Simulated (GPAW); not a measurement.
# Ballistic transport through a carbon nanotube (4, 4); a C-C pair replaced by B-B, cheap and dear, part 2 of 2

How well does a carbon nanotube (4, 4); a C-C pair replaced by B-B conduct at low bias, and how far do basis and functional move the answer?

GPAW 26.7.0; GPAW LCAO, PAW setups; Landauer transmission from Green's functions with principal layers (ASE), zero bias.

So far, transmission at the Fermi level (one spin): step 2 (GPAW, szp, PBE, GPAW) 1.51; step 3 (basis sz(dzp), PBE, GPAW) 1.41; step 4 (RPBE) 1.51.

**7. Functional revPBE, SCF mesh 1×1×1, basis sz(dzp)**

The functional moves levels against the Fermi level. The SCF mesh sets the Fermi level of the repeated cell. A smaller basis is cheaper in every inversion.

This step: GPAW LCAO, PAW setups; Landauer transmission from Green's functions with principal layers (ASE), zero bias (GPAW 26.7.0).

The input, run.py:

```python
import json
import numpy as np
from ase import Atoms
from ase.transport.calculators import TransportCalculator
from gpaw import GPAW, FermiDirac
from gpaw.lcao.tools import get_lcao_hamiltonian
from scipy.linalg import eigh

# The junction with lead layers at both ends, along the third cell vector
device = Atoms(
    ['C', 'C', 'C', 'C', 'C', 'C', 'C', 'C', 'C', 'C', 'C', 'C', 'C', 'C', 'C', 'C', 'C', 'C', 'C', 'C', 'C', 'C', 'C', 'C', 'C', 'C', 'C', 'C', 'C', 'C', 'C', 'C', 'C', 'C', 'C', 'C', 'C', 'C', 'C', 'C', 'C', 'C', 'C', 'C', 'C', 'C', 'C', 'C', 'C', 'C', 'C', 'C', 'C', 'C', 'C', 'C', 'C', 'C', 'C', 'C', 'C', 'C', 'C', 'C', 'C', 'C', 'C', 'C', 'C', 'C', 'C', 'C', 'C', 'C', 'C', 'C', 'C', 'C', 'C', 'C', 'C', 'C', 'C', 'C', 'C', 'C', 'C', 'C', 'C', 'C', 'C', 'C', 'C', 'C', 'C', 'C', 'C', 'C', 'C', 'C', 'C', 'C', 'B', 'B', 'C', 'C', 'C', 'C', 'C', 'C', 'C', 'C', 'C', 'C', 'C', 'C', 'C', 'C', 'C', 'C', 'C', 'C', 'C', 'C', 'C', 'C', 'C', 'C', 'C', 'C', 'C', 'C', 'C', 'C', 'C', 'C', 'C', 'C', 'C', 'C', 'C', 'C', 'C', 'C', 'C', 'C', 'C', 'C', 'C', 'C', 'C', 'C', 'C', 'C', 'C', 'C', 'C', 'C', 'C', 'C', 'C', 'C', 'C', 'C', 'C', 'C', 'C', 'C', 'C', 'C', 'C', 'C', 'C', 'C', 'C', 'C', 'C', 'C', 'C', 'C', 'C', 'C', 'C', 'C', 'C', 'C', 'C', 'C', 'C', 'C', 'C', 'C'],
    positions=[
        [4.00000, 6.71200, 0.61488],
        [4.36334, 5.35600, 0.61488],
        [5.35600, 9.06066, 0.61488],
        [6.71200, 9.42400, 0.61488],
        [6.71200, 4.00000, 0.61488],
        [8.06800, 4.36334, 0.61488],
        [9.06066, 8.06800, 0.61488],
        [9.42400, 6.71200, 0.61488],
        [4.09241, 7.41392, 1.84463],
        [4.79433, 8.62967, 1.84463],
        [4.79433, 4.79433, 1.84463],
        [6.01008, 4.09241, 1.84463],
        [7.41392, 9.33159, 1.84463],
        [8.62967, 8.62967, 1.84463],
        [8.62967, 4.79433, 1.84463],
        [9.33159, 6.01008, 1.84463],
        [4.00000, 6.71200, 3.07439],
        [4.36334, 5.35600, 3.07439],
        [5.35600, 9.06066, 3.07439],
        [6.71200, 9.42400, 3.07439],
        [6.71200, 4.00000, 3.07439],
        [8.06800, 4.36334, 3.07439],
        [9.06066, 8.06800, 3.07439],
        [9.42400, 6.71200, 3.07439],
        [4.09241, 7.41392, 4.30415],
        [4.79433, 8.62967, 4.30415],
        [4.79433, 4.79433, 4.30415],
        [6.01008, 4.09241, 4.30415],
        [7.41392, 9.33159, 4.30415],
        [8.62967, 8.62967, 4.30415],
[... 156 atom lines left out ...]
        [4.79433, 4.79433, 28.89927],
        [6.01008, 4.09241, 28.89927],
        [7.41392, 9.33159, 28.89927],
        [8.62967, 8.62967, 28.89927],
        [8.62967, 4.79433, 28.89927],
        [9.33159, 6.01008, 28.89927]],
    cell=[[13.424, 0.0, 0.0], [0.0, 13.424, 0.0], [0.0, 0.0, 29.51415]],
    pbc=True)

# One principal layer of the lead: the first 48 atoms of the device
lead = Atoms(
    ['C', 'C', 'C', 'C', 'C', 'C', 'C', 'C', 'C', 'C', 'C', 'C', 'C', 'C', 'C', 'C', 'C', 'C', 'C', 'C', 'C', 'C', 'C', 'C', 'C', 'C', 'C', 'C', 'C', 'C', 'C', 'C', 'C', 'C', 'C', 'C', 'C', 'C', 'C', 'C', 'C', 'C', 'C', 'C', 'C', 'C', 'C', 'C'],
    positions=[
        [4.00000, 6.71200, 0.61488],
        [4.36334, 5.35600, 0.61488],
        [5.35600, 9.06066, 0.61488],
        [6.71200, 9.42400, 0.61488],
        [6.71200, 4.00000, 0.61488],
        [8.06800, 4.36334, 0.61488],
        [9.06066, 8.06800, 0.61488],
        [9.42400, 6.71200, 0.61488],
        [4.09241, 7.41392, 1.84463],
        [4.79433, 8.62967, 1.84463],
        [4.79433, 4.79433, 1.84463],
        [6.01008, 4.09241, 1.84463],
        [7.41392, 9.33159, 1.84463],
        [8.62967, 8.62967, 1.84463],
        [8.62967, 4.79433, 1.84463],
        [9.33159, 6.01008, 1.84463],
        [4.00000, 6.71200, 3.07439],
        [4.36334, 5.35600, 3.07439],
        [5.35600, 9.06066, 3.07439],
        [6.71200, 9.42400, 3.07439],
        [6.71200, 4.00000, 3.07439],
        [8.06800, 4.36334, 3.07439],
        [9.06066, 8.06800, 3.07439],
        [9.42400, 6.71200, 3.07439],
        [4.09241, 7.41392, 4.30415],
        [4.79433, 8.62967, 4.30415],
        [4.79433, 4.79433, 4.30415],
        [6.01008, 4.09241, 4.30415],
        [7.41392, 9.33159, 4.30415],
        [8.62967, 8.62967, 4.30415],
        [8.62967, 4.79433, 4.30415],
        [9.33159, 6.01008, 4.30415],
        [4.00000, 6.71200, 5.53390],
        [4.36334, 5.35600, 5.53390],
        [5.35600, 9.06066, 5.53390],
        [6.71200, 9.42400, 5.53390],
        [6.71200, 4.00000, 5.53390],
        [8.06800, 4.36334, 5.53390],
        [9.06066, 8.06800, 5.53390],
        [9.42400, 6.71200, 5.53390],
        [4.09241, 7.41392, 6.76366],
        [4.79433, 8.62967, 6.76366],
        [4.79433, 4.79433, 6.76366],
        [6.01008, 4.09241, 6.76366],
        [7.41392, 9.33159, 6.76366],
        [8.62967, 8.62967, 6.76366],
        [8.62967, 4.79433, 6.76366],
        [9.33159, 6.01008, 6.76366]],
    cell=[[13.424, 0.0, 0.0], [0.0, 13.424, 0.0], [0.0, 0.0, 7.37854]],
    pbc=True)

settings = dict(mode='lcao', basis='sz(dzp)', xc='revPBE', h=0.2,
                occupations=FermiDirac(0.1), maxiter=250,
                mixer=dict(beta=0.1, nmaxold=8, weight=100.0),
                convergence=dict(density=0.0001))
energies = np.arange(-2, 2 + 1e-9, 0.05)
eta = 0.0001
n1, n2 = 1, 1
# k and -k transmit alike, so half of the mesh across the current serves
mesh = [(i, j) for i in range(n1) for j in range(n2) if (i, j) <= (-i % n1, -j % n2)]
weights = np.array([1 if (i, j) == (-i % n1, -j % n2) else 2 for i, j in mesh]) / (n1 * n2)

# [... helper functions left out ...]
fermi_lead = ground_state(lead, (1, 1, 15), 'lead.txt')
fermi_device = ground_state(device, (1, 1, 1), 'device.txt')
# [... loop over the mesh left out, but for ...]
        # Shift the lead onto the potential of the device's first layer
        shift = ((H[:, 0, 0] - H0[:, 0, 0]) / S0[0, 0]).real.mean()
# [...]
kT = 8.617333e-5 * 300
bias = [0.1, 0.2, 0.5, 1.0, 1.5, 2.0]
# [... integrals and printing left out ...]
```

Run with:

```console
OMP_NUM_THREADS=1 OPENBLAS_NUM_THREADS=1 python run.py
```

What it wrote:

```text
basis functions: device 768, principal layer 192
Fermi level: lead -3.3285 eV, device -3.5674 eV; lead shifted by 0.1161 eV
largest coupling past the next layer 4.93e-15 eV, largest misfit of the first layer 0.051 eV
  E-E_F (eV)   T (one spin)  channels
    -2.000    4.5922e+00    5.0000
    -1.950    4.5940e+00    5.0000
    -1.900    4.4763e+00    5.0000
    -1.850    4.2404e+00    5.0000
    -1.800    3.8642e+00    5.0000
    -1.750    3.2142e+00    5.0000
    -1.700    1.6487e+00    5.0000
    -1.650    9.9869e-01    2.0000
    -1.600    9.8684e-01    2.0000
    -1.550    7.5008e-01    2.0000
    -1.500    5.2083e-01    2.0000
    -1.450    8.2648e-01    2.0000
    -1.400    8.7877e-01    2.0000
    -1.350    8.8133e-01    2.0000
    -1.300    8.8708e-01    2.0000
    -1.250    8.8935e-01    2.0000
[...]
1.650    3.7520e+00    8.0000
     1.700    4.2196e+00    8.0000
     1.750    4.5975e+00    8.0000
     1.800    4.9000e+00    8.0000
     1.850    4.1779e+00    7.0000
     1.900    4.4087e+00    7.0000
     1.950    4.5862e+00    7.0000
     2.000    4.7336e+00    7.0000
conductance at 300 K: 1.4022 G0 a cell; thermopower -7.84 uV/K
current from the zero-bias T(E) at 0.1 V: 10.849 uA
current from the zero-bias T(E) at 0.2 V: 21.61 uA
current from the zero-bias T(E) at 0.5 V: 52.602 uA
current from the zero-bias T(E) at 1.0 V: 99.818 uA
current from the zero-bias T(E) at 1.5 V: 149.62 uA
current from the zero-bias T(E) at 2.0 V: 203.04 uA
```

It took 3.7 min on 1 thread of Intel Xeon Platinum 8559C (Emerald Rapids), shared host; peak memory 2.2 GiB.

The run finished with changed settings (xc = "revPBE", scf_mesh = [1, 1, 1] and basis = "sz(dzp)"); it serves as a test.

The two runs compared:

```csv
quantity,this run,sound run,difference
conductance (G₀),1.4022,1.5014,-0.0992
thermopower (μV/K),-7.8401,-6.1201,-1.72
largest coupling past the next principal layer (eV),4.930e-15,4.242e-15,6.9e-16
largest misfit of the first principal layer (eV),0.050819,0.050828,-9.0e-6
shift that aligns the lead (eV),0.11613,0.015295,0.101
basis functions of the junction,768,1728,-960
basis functions of a principal layer,192,432,-240
transmission at the Fermi level (one spin),1.4087,1.5070,-0.0984
```

The two runs differ clearly in the shift that aligns the lead: 0.116 eV against 0.0153 eV.

**8. Summary of results**

```json
{
 "conductance": "1.50 G₀",
 "transmission at the Fermi level, mean of the spins": "1.51",
 "thermopower": "-6.12 μV/K"
}
```

What this shows: In the szp basis the junction conducts 1.50 G₀ at 300 K, with T = 1.51 a spin at the Fermi level; the sz basis reaches that conductance within 10 %. At the Fermi level two eigenchannels carry the current (0.87 and 0.63). The negative thermopower says that the thermally weighted transmission is larger above the Fermi level, as for electron-like transport. Measured against the first run (szp), the nearest curve is that of szp-RPBE (r.m.s. 0.11) and the farthest that of sz (0.69). Over the compared runs wall time goes from 284 s (sz) to 1541 s (szp-RPBE), on a shared host. The geometry was built from estimated bond lengths and not relaxed, so the numbers describe this model structure. The currents use the zero-bias T(E) throughout, which holds only while the bias is small against the distance to the nearest feature. The energy step is wider than the thermal energy, so the conductance and thermopower rest on interpolation of T(E).

[Logs are printed without paths, hosts, clocks, repeated set-up lines and the standing remarks that a program may print on its own settings, such as how far it seeks lower states.]

[Hosts, paths, dates, database ids (printed as entryN), source tags and the programs' standing remarks are cut or masked in the printed files.]
